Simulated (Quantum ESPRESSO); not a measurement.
# Carriers in SnI2 (invented, fluorite type), part 4 of 6

Aim: where do the bands of SnI2 (invented, fluorite type) have their extrema, how heavy are electrons and holes, and what Seebeck coefficient follows?

Quantum ESPRESSO 7.5; DFT PBEsol, scalar-relativistic, plane waves, PseudoDojo norm-conserving pseudopotentials.

So far, gap on the ground-state mesh (eV): step 2 (a first look on a coarse mesh) 1.26; step 3 (relaxing the structure) 1.35. The relaxed cell has a = 7.690 Å (conventional setting).

**6. Bands along a path**

The levels are followed along a path through the zone.

A path through the symmetry points, for the eye.

bands.in

```
&CONTROL
  verbosity = 'high'
  calculation = 'bands'
  prefix      = 'x'
  outdir      = './tmp'
  pseudo_dir  = './pseudo'
/
&SYSTEM
  nbnd = 23
  ibrav       = 0
  nat         = 3
  ntyp        = 2
  ecutwfc     = 72.0
  occupations = 'fixed'
/
&ELECTRONS
  diago_full_acc = .true.
  diago_thr_init = 1.0d-9
  conv_thr         = 1.0d-12
  mixing_beta      = 0.7
  electron_maxstep = 100
/
ATOMIC_SPECIES
 Sn    118.7100  Sn.upf
 I     126.9045  I.upf
CELL_PARAMETERS angstrom
     0.000000000    3.845065202    3.845065202
     3.845065202    0.000000000    3.845065202
     3.845065202    3.845065202    0.000000000
ATOMIC_POSITIONS crystal
 Sn     0.000000000   0.000000000   0.000000000
 I      0.250000000   0.250000000   0.250000000
 I      0.750000000   0.750000000   0.750000000
K_POINTS crystal
 50
   0.000000000  0.000000000  0.000000000 1
   0.062500000  0.000000000  0.062500000 1
   0.125000000  0.000000000  0.125000000 1
   0.187500000  0.000000000  0.187500000 1
   0.250000000  0.000000000  0.250000000 1
   0.312500000  0.000000000  0.312500000 1
   0.375000000  0.000000000  0.375000000 1
   0.437500000  0.000000000  0.437500000 1
      [... 42 more points cut here ...]
```

Launch:

```
$ OMP_NUM_THREADS=1 mpirun -n 4 pw.x -nk 4 -in bands.in > bands.out
```

Output:

```text
[banner, memory and clock lines left out]
Program PWSCF v.7.5

     Atomic positions and unit cell read from directory:
     ./tmp/x.save/

     Message from routine setup:
     using ibrav=0 with symmetry is DISCOURAGED, use correct ibrav instead

     G-vector sticks info

     bravais-lattice index     =            0
     lattice parameter (alat)  =      10.2758  a.u.
     unit-cell volume          =     767.2515 (a.u.)^3
     number of atoms/cell      =            3
     number of atomic types    =            2
     number of electrons       =        28.00
     number of Kohn-Sham states=           23
     kinetic-energy cutoff     =      72.0000  Ry
     charge density cutoff     =     288.0000  Ry
     Exchange-correlation= PBESOL
                           (   1   4  10   8   0   0   0)

     celldm(1)=  10.275846  celldm(2)=   0.000000  celldm(3)=   0.000000
     celldm(4)=   0.000000  celldm(5)=   0.000000  celldm(6)=   0.000000

     crystal axes: (cart. coord. in units of alat)
               a(1) = (   0.000000   0.707107   0.707107 )
               a(2) = (   0.707107   0.000000   0.707107 )
               a(3) = (   0.707107   0.707107   0.000000 )

     reciprocal axes: (cart. coord. in units 2 pi/alat)
               b(1) = ( -0.707107  0.707107  0.707107 )
               b(2) = (  0.707107 -0.707107  0.707107 )
               b(3) = (  0.707107  0.707107 -0.707107 )

     PseudoPot. # 1 for Sn read from file:
     ./pseudo/Sn.upf
     Pseudo is Norm-conserving + core correction, Zval = 14.0
     Using radial grid of 1628 points,  6 beta functions with:
                l(1) =   0
                l(2) =   0
                l(3) =   1
                l(4) =   1
                l(5) =   2
                l(6) =   2

     PseudoPot. # 2 for I  read from file:
     ./pseudo/I.upf
     Pseudo is Norm-conserving + core correction, Zval =  7.0
     Using radial grid of 1182 points,  6 beta functions with:
                l(1) =   0
                l(2) =   0
                l(3) =   1
                l(4) =   1
                l(5) =   2
                l(6) =   2

     atomic species   valence    mass     pseudopotential
     Sn               14.00   118.71000     Sn( 1.00)
     I                 7.00   126.90450     I ( 1.00)

     48 Sym. Ops., with inversion, found

   Cartesian axes

     site n.     atom                  positions (alat units)
         1        Sn     tau(   1) = (   0.0000000   0.0000000   0.0000000  )
         2        I      tau(   2) = (   0.3535534   0.3535534   0.3535534  )
         3        I      tau(   3) = (   1.0606602   1.0606602   1.0606602  )

   Crystallographic axes

     site n.     atom                  positions (cryst. coord.)
         1        Sn     tau(   1) = (  0.0000000  0.0000000  0.0000000  )
         2        I      tau(   2) = (  0.2500000  0.2500000  0.2500000  )
         3        I      tau(   3) = (  0.7500000  0.7500000  0.7500000  )

     number of k points=    50
                       cart. coord. in units 2pi/alat
        k(    1) = (   0.0000000   0.0000000   0.0000000), wk =   0.0400000
        k(    2) = (   0.0000000   0.0883883   0.0000000), wk =   0.0400000
        k(    3) = (   0.0000000   0.1767767   0.0000000), wk =   0.0400000
        k(    4) = (  -0.0000000   0.2651650   0.0000000), wk =   0.0400000
        k(    5) = (   0.0000000   0.3535534   0.0000000), wk =   0.0400000
        k(    6) = (   0.0000000   0.4419417  -0.0000000), wk =   0.0400000
        [...]

                       cryst. coord.
        k(    1) = (   0.0000000   0.0000000   0.0000000), wk =   0.0400000
        k(    2) = (   0.0625000   0.0000000   0.0625000), wk =   0.0400000
        k(    3) = (   0.1250000   0.0000000   0.1250000), wk =   0.0400000
        k(    4) = (   0.1875000   0.0000000   0.1875000), wk =   0.0400000
        k(    5) = (   0.2500000   0.0000000   0.2500000), wk =   0.0400000
        k(    6) = (   0.3125000   0.0000000   0.3125000), wk =   0.0400000
        [...]

     Dense  grid:    63375 G-vectors     FFT dimensions: (  60,  60,  60)

     Dynamical RAM for                 wfc:       2.78 MB

     Dynamical RAM for     wfc (w. buffer):       2.78 MB

     Dynamical RAM for           str. fact:       1.93 MB

     Dynamical RAM for           local pot:       0.00 MB

     Dynamical RAM for          nlocal pot:       6.52 MB

     Dynamical RAM for                qrad:       2.73 MB

     Dynamical RAM for          rho,v,vnew:       7.84 MB

     Dynamical RAM for           G-vectors:       4.11 MB

     Dynamical RAM for          h,s,v(r/c):       0.10 MB

     Dynamical RAM for          <psi|beta>:       0.02 MB

     Dynamical RAM for                 psi:       5.56 MB

     Dynamical RAM for                hpsi:       5.56 MB

     Dynamical RAM for      wfcinit/wfcrot:       5.57 MB

     The potential is recalculated from file :
     ./tmp/x.save/charge-density

     Starting wfcs are   17 randomized atomic wfcs +    6 random wfcs

     Band Structure Calculation
     Davidson diagonalization with overlap

     Computing kpt #:     1  of    13 on this pool

     Computing kpt #:     2  of    13 on this pool

     Computing kpt #:     3  of    13 on this pool

     Computing kpt #:     4  of    13 on this pool

     Computing kpt #:     5  of    13 on this pool

     Computing kpt #:     6  of    13 on this pool

     Computing kpt #:     7  of    13 on this pool

     Computing kpt #:     8  of    13 on this pool

     Computing kpt #:     9  of    13 on this pool

     Computing kpt #:    10  of    13 on this pool

     Computing kpt #:    11  of    13 on this pool

     Computing kpt #:    12  of    13 on this pool

     Computing kpt #:    13  of    13 on this pool

     ethr =  1.00E-09,  avg # of iterations = 33.3

     End of band structure calculation

          k = 0.0000 0.0000 0.0000 (  7823 PWs)   bands (ev):

   -16.3956 -16.3956 -16.3946 -16.3946 -16.3946  -7.9557  -6.4579  -0.2809
     2.2023   2.2023   2.2023   3.3366   3.3366   3.3366   6.4373   6.4373
     6.4373  10.1940  10.1940  10.6108  15.0672  15.0672  15.0672

          k = 0.0000 0.0884 0.0000 (  7855 PWs)   bands (ev):

   -16.3956 -16.3956 -16.3947 -16.3945 -16.3945  -7.9357  -6.4738  -0.3630
     2.1192   2.1192   2.2785   3.3482   3.4047   3.4047   6.3684   6.5236
     6.5236  10.2269  10.3393  10.7592  14.8597  14.8625  14.8625

          k = 0.0000 0.1768 0.0000 (  7891 PWs)   bands (ev):

   -16.3956 -16.3955 -16.3950 -16.3944 -16.3944  -7.8776  -6.5185  -0.5900
     1.9231   1.9231   2.5011   3.3680   3.5635   3.5635   6.2270   6.7686
     6.7686  10.3252  10.6678  11.2025  14.3852  14.3852  14.4167

          k =-0.0000 0.2652 0.0000 (  7904 PWs)   bands (ev):

   -16.3957 -16.3954 -16.3954 -16.3941 -16.3941  -7.7865  -6.5832  -0.9150
     1.6908   1.6908   2.8520   3.3659   3.7530   3.7530   6.1230   7.1333
     7.1333  10.4866  11.0757  11.7271  13.8469  13.8469  14.1393

     [... levels at further points cut ...]
          k = 0.0000 0.7071 0.0000 (  7912 PWs)   bands (ev):

   -16.3972 -16.3959 -16.3952 -16.3931 -16.3931  -7.3250  -6.8360  -2.2089
     1.0174   1.0174   3.1147   4.4127   4.4127   4.8002   6.5066   8.5540
     8.5540  10.3181  11.6403  12.0194  13.8126  13.9515  13.9515

     XML data file, pseudopotentials, collected wavefunctions
```

Run time: 28 s. Hardware: 4 MPI ranks of Arm Neoverse V1, shared host; peak memory 0.08 GiB.

The electronic bands at the labelled points (eV, zero at the Fermi or highest occupied level of the dense run; v1 is the highest filled band, c1 the lowest empty one):

```
    point     v4     v3     v2     v1    c1    c2    c3    c4
        Γ  -2.60  -1.46  -1.46  -1.46  1.64  1.64  1.64  5.39
  halfway  -1.50  -1.48  -0.85  -0.85  1.31  2.76  2.76  5.91
        X  -1.69  -0.39  -0.39   0.00  1.71  3.75  3.75  5.52
  halfway  -1.54  -0.75  -0.52  -0.03  2.12  3.51  3.64  5.71
        U  -1.41  -1.21  -0.85  -0.13  2.87  3.15  3.33  5.69
jump to K  -1.41  -1.21  -0.85  -0.13  2.87  3.15  3.33  5.69
  halfway  -2.38  -2.08  -0.77  -0.70  2.11  2.26  2.89  6.08
        Γ  -2.60  -1.46  -1.46  -1.46  1.64  1.64  1.64  5.39
  halfway  -2.67  -1.69  -1.69  -0.48  2.16  2.16  2.23  6.37
        L  -2.59  -1.95  -1.95  -0.23  2.93  2.93  3.69  6.16
  halfway  -2.58  -1.13  -0.83  -0.65  2.95  3.09  3.37  5.69
        W  -2.51  -1.20  -0.24  -0.17  2.85  3.13  3.13  6.27
  halfway  -1.44  -1.24  -0.34  -0.06  2.36  3.26  3.60  5.92
        X  -1.69  -0.39  -0.39   0.00  1.71  3.75  3.75  5.52
```

On this path the gap is indirect, 1.31 eV, with the valence top at X and the conduction bottom between Γ and X. The least direct gap is 1.71 eV.

**7. Search between mesh points**

An extremum need not lie on a mesh point. Small steps around each candidate give slope and curvature, and a Newton step moves towards the true extremum.

Edit bands.in of step 6 so:

```diff
@@ -34,11 +34,21 @@
 K_POINTS crystal
- 50
-   0.000000000  0.000000000  0.000000000 1
-   0.062500000  0.000000000  0.062500000 1
-   0.125000000  0.000000000  0.125000000 1
-   0.187500000  0.000000000  0.187500000 1
-   0.250000000  0.000000000  0.250000000 1
-   0.312500000  0.000000000  0.312500000 1
-   0.375000000  0.000000000  0.375000000 1
-   0.437500000  0.000000000  0.437500000 1
-      [... 42 more points cut here ...]
+ 19
+   0.000000000  0.214285714  0.214285714 1
+   0.000000000  0.245215193  0.245215193 1
+   0.030929479  0.214285714  0.245215193 1
+   0.030929479  0.245215193  0.214285714 1
+   0.021870444  0.236156158  0.258026603 1
+  -0.021870444  0.236156158  0.214285714 1
+   0.021870444  0.258026603  0.236156158 1
+  -0.021870444  0.214285714  0.236156158 1
+   0.043740888  0.236156158  0.236156158 1
+   0.000000000  0.192415270  0.236156158 1
+   0.000000000  0.183356236  0.183356236 1
+  -0.030929479  0.214285714  0.183356236 1
+  -0.030929479  0.183356236  0.214285714 1
+  -0.021870444  0.192415270  0.170544826 1
+   0.021870444  0.192415270  0.214285714 1
+  -0.021870444  0.170544826  0.192415270 1
+   0.021870444  0.214285714  0.192415270 1
+  -0.043740888  0.192415270  0.192415270 1
+   0.000000000  0.236156158  0.192415270 1
```

Output:

```text
[banner, memory and clock lines left out]
Program PWSCF v.7.5

     Atomic positions and unit cell read from directory:
     ./tmp/x.save/

     Message from routine setup:
     using ibrav=0 with symmetry is DISCOURAGED, use correct ibrav instead

     G-vector sticks info

     bravais-lattice index     =            0
     lattice parameter (alat)  =      10.2758  a.u.
     unit-cell volume          =     767.2515 (a.u.)^3
     number of atoms/cell      =            3
     number of atomic types    =            2
     number of electrons       =        28.00
     number of Kohn-Sham states=           23
     kinetic-energy cutoff     =      72.0000  Ry
     charge density cutoff     =     288.0000  Ry
     Exchange-correlation= PBESOL
                           (   1   4  10   8   0   0   0)

     celldm(1)=  10.275846  celldm(2)=   0.000000  celldm(3)=   0.000000
     celldm(4)=   0.000000  celldm(5)=   0.000000  celldm(6)=   0.000000

     crystal axes: (cart. coord. in units of alat)
               a(1) = (   0.000000   0.707107   0.707107 )
               a(2) = (   0.707107   0.000000   0.707107 )
               a(3) = (   0.707107   0.707107   0.000000 )

     reciprocal axes: (cart. coord. in units 2 pi/alat)
               b(1) = ( -0.707107  0.707107  0.707107 )
               b(2) = (  0.707107 -0.707107  0.707107 )
               b(3) = (  0.707107  0.707107 -0.707107 )

     PseudoPot. # 1 for Sn read from file:
     ./pseudo/Sn.upf
     Pseudo is Norm-conserving + core correction, Zval = 14.0
     Using radial grid of 1628 points,  6 beta functions with:
                l(1) =   0
                l(2) =   0
                l(3) =   1
                l(4) =   1
                l(5) =   2
                l(6) =   2

     PseudoPot. # 2 for I  read from file:
     ./pseudo/I.upf
     Pseudo is Norm-conserving + core correction, Zval =  7.0
     Using radial grid of 1182 points,  6 beta functions with:
                l(1) =   0
                l(2) =   0
                l(3) =   1
                l(4) =   1
                l(5) =   2
                l(6) =   2

     atomic species   valence    mass     pseudopotential
     Sn               14.00   118.71000     Sn( 1.00)
     I                 7.00   126.90450     I ( 1.00)

     48 Sym. Ops., with inversion, found

   Cartesian axes

     site n.     atom                  positions (alat units)
         1        Sn     tau(   1) = (   0.0000000   0.0000000   0.0000000  )
         2        I      tau(   2) = (   0.3535534   0.3535534   0.3535534  )
         3        I      tau(   3) = (   1.0606602   1.0606602   1.0606602  )

   Crystallographic axes

     site n.     atom                  positions (cryst. coord.)
         1        Sn     tau(   1) = (  0.0000000  0.0000000  0.0000000  )
         2        I      tau(   2) = (  0.2500000  0.2500000  0.2500000  )
         3        I      tau(   3) = (  0.7500000  0.7500000  0.7500000  )

     number of k points=    19
                       cart. coord. in units 2pi/alat
        k(    1) = (   0.3030458  -0.0000000   0.0000000), wk =   0.1052632
        k(    2) = (   0.3467867  -0.0000000   0.0000000), wk =   0.1052632
        k(    3) = (   0.3030458   0.0437409   0.0000000), wk =   0.1052632
        k(    4) = (   0.3030458  -0.0000000   0.0437409), wk =   0.1052632
        k(    5) = (   0.3339752   0.0309295  -0.0000000), wk =   0.1052632
        k(    6) = (   0.3339752  -0.0309295   0.0000000), wk =   0.1052632
        [...]

                       cryst. coord.
        k(    1) = (   0.0000000   0.2142857   0.2142857), wk =   0.1052632
        k(    2) = (   0.0000000   0.2452152   0.2452152), wk =   0.1052632
        k(    3) = (   0.0309295   0.2142857   0.2452152), wk =   0.1052632
        k(    4) = (   0.0309295   0.2452152   0.2142857), wk =   0.1052632
        k(    5) = (   0.0218704   0.2361562   0.2580266), wk =   0.1052632
        k(    6) = (  -0.0218704   0.2361562   0.2142857), wk =   0.1052632
        [...]

     Dense  grid:    63375 G-vectors     FFT dimensions: (  60,  60,  60)

     Dynamical RAM for                 wfc:       2.78 MB

     Dynamical RAM for     wfc (w. buffer):       2.78 MB

     Dynamical RAM for           str. fact:       1.93 MB

     Dynamical RAM for           local pot:       0.00 MB

     Dynamical RAM for          nlocal pot:       6.52 MB

     Dynamical RAM for                qrad:       2.73 MB

     Dynamical RAM for          rho,v,vnew:       7.84 MB

     Dynamical RAM for           G-vectors:       4.11 MB

     Dynamical RAM for          h,s,v(r/c):       0.10 MB

     Dynamical RAM for          <psi|beta>:       0.02 MB

     Dynamical RAM for                 psi:       5.56 MB

     Dynamical RAM for                hpsi:       5.56 MB

     Dynamical RAM for      wfcinit/wfcrot:       5.57 MB

     The potential is recalculated from file :
     ./tmp/x.save/charge-density

     Starting wfcs are   17 randomized atomic wfcs +    6 random wfcs

     Band Structure Calculation
     Davidson diagonalization with overlap

     Computing kpt #:     1  of     5 on this pool

     Computing kpt #:     2  of     5 on this pool

     Computing kpt #:     3  of     5 on this pool

     Computing kpt #:     4  of     5 on this pool

     Computing kpt #:     5  of     5 on this pool

     ethr =  1.00E-09,  avg # of iterations = 30.0

     End of band structure calculation

          k = 0.3030-0.0000 0.0000 (  7900 PWs)   bands (ev):

   -16.3957 -16.3956 -16.3954 -16.3940 -16.3940  -7.7396  -6.6144  -1.0706
     1.5924   1.5924   3.0346   3.3532   3.8360   3.8360   6.1069   7.3125
     7.3125  10.5741  11.2432  11.8819  13.6350  13.6350  14.2044

          k = 0.3468-0.0000 0.0000 (  7916 PWs)   bands (ev):

   -16.3959 -16.3957 -16.3954 -16.3939 -16.3939  -7.6813  -6.6511  -1.2543
     1.4840   1.4840   3.2641   3.3298   3.9307   3.9307   6.1122   7.5264
     7.5264  10.6877  11.3575  12.0346  13.4211  13.4211  14.4631

          k = 0.3030 0.0437 0.0000 (  7909 PWs)   bands (ev):

   -16.3957 -16.3956 -16.3954 -16.3940 -16.3940  -7.7349  -6.6189  -1.0800
     1.5942   1.6105   3.0223   3.2978   3.8456   3.8606   6.1434   7.3013
     7.3296  10.6025  11.2670  11.8598  13.5647  13.6397  14.2893

          k = 0.3030-0.0000 0.0437 (  7909 PWs)   bands (ev):

   -16.3957 -16.3956 -16.3954 -16.3940 -16.3940  -7.7349  -6.6189  -1.0800
     1.5942   1.6105   3.0223   3.2978   3.8456   3.8606   6.1434   7.3013
     7.3296  10.6025  11.2670  11.8598  13.5647  13.6397  14.2893

     [... levels at further points cut ...]
          k = 0.3030-0.0309 0.0309 (  7911 PWs)   bands (ev):

   -16.3957 -16.3956 -16.3954 -16.3940 -16.3940  -7.7349  -6.6189  -1.0799
     1.5995   1.6051   3.0213   3.3018   3.8188   3.8842   6.1437   7.3142
     7.3167  10.6029  11.2667  11.8605  13.5942  13.6051  14.2934

     XML data file, pseudopotentials, collected wavefunctions
```

It took 10 s on 4 MPI ranks; peak memory 0.08 GiB.

**8. Locating the extrema**

bands.in

```
&CONTROL
  verbosity = 'high'
  calculation = 'bands'
  prefix      = 'x'
  outdir      = './tmp'
  pseudo_dir  = './pseudo'
/
&SYSTEM
  nbnd = 23
  ibrav       = 0
  nat         = 3
  ntyp        = 2
  ecutwfc     = 72.0
  occupations = 'fixed'
/
&ELECTRONS
  diago_full_acc = .true.
  diago_thr_init = 1.0d-9
  conv_thr         = 1.0d-12
  mixing_beta      = 0.7
  electron_maxstep = 100
/
ATOMIC_SPECIES
 Sn    118.7100  Sn.upf
 I     126.9045  I.upf
CELL_PARAMETERS angstrom
     0.000000000    3.845065202    3.845065202
     3.845065202    0.000000000    3.845065202
     3.845065202    3.845065202    0.000000000
ATOMIC_POSITIONS crystal
 Sn     0.000000000   0.000000000   0.000000000
 I      0.250000000   0.250000000   0.250000000
 I      0.750000000   0.750000000   0.750000000
K_POINTS crystal
 19
   0.000000000  0.221458159  0.221458159 1
   0.000000000  0.231767986  0.231767986 1
   0.010309826  0.221458159  0.231767986 1
   0.010309826  0.231767986  0.221458159 1
   0.007290148  0.228748307  0.236038456 1
  -0.007290148  0.228748307  0.221458159 1
   0.007290148  0.236038456  0.228748307 1
  -0.007290148  0.221458159  0.228748307 1
   0.014580296  0.228748307  0.228748307 1
   0.000000000  0.214168011  0.228748307 1
   0.000000000  0.211148333  0.211148333 1
  -0.010309826  0.221458159  0.211148333 1
  -0.010309826  0.211148333  0.221458159 1
  -0.007290148  0.214168011  0.206877863 1
   0.007290148  0.214168011  0.221458159 1
  -0.007290148  0.206877863  0.214168011 1
   0.007290148  0.221458159  0.214168011 1
  -0.014580296  0.214168011  0.214168011 1
   0.000000000  0.228748307  0.214168011 1
```

Output:

```text
[banner, memory and clock lines left out]
Program PWSCF v.7.5

     Atomic positions and unit cell read from directory:
     ./tmp/x.save/

     Message from routine setup:
     using ibrav=0 with symmetry is DISCOURAGED, use correct ibrav instead

     G-vector sticks info

     bravais-lattice index     =            0
     lattice parameter (alat)  =      10.2758  a.u.
     unit-cell volume          =     767.2515 (a.u.)^3
     number of atoms/cell      =            3
     number of atomic types    =            2
     number of electrons       =        28.00
[...]
k = 0.3132 0.0146-0.0000 (  7906 PWs)   bands (ev):

[...]
7.3636  10.6025  11.2831  11.9132  13.5755  13.5827  14.2560

          k = 0.3132-0.0000 0.0146 (  7906 PWs)   bands (ev):

[...]
7.3636  10.6025  11.2831  11.9132  13.5755  13.5827  14.2560

     [... levels at further points cut ...]
          k = 0.3132-0.0103 0.0103 (  7906 PWs)   bands (ev):

   -16.3957 -16.3957 -16.3954 -16.3940 -16.3940  -7.7259  -6.6234  -1.1140
     1.5675   1.5681   3.0849   3.3427   3.8562   3.8634   6.1101   7.3619
     7.3621  10.6025  11.2831  11.9133  13.5786  13.5795  14.2561

     XML data file, pseudopotentials, collected wavefunctions
```

Wall time 10 s (4 MPI ranks); peak memory 0.08 GiB.

[end of part 4 of 6]

[Launcher and loader lines and one remark on files are left out of these logs.]

[Logs are printed without paths, hosts, clocks, repeated set-up lines and the standing remarks that a program may print on its own settings, such as how far it seeks lower states.]

[Hosts, paths, dates, database ids (printed as entryN), source tags and the programs' standing remarks are cut or masked in the printed files.]
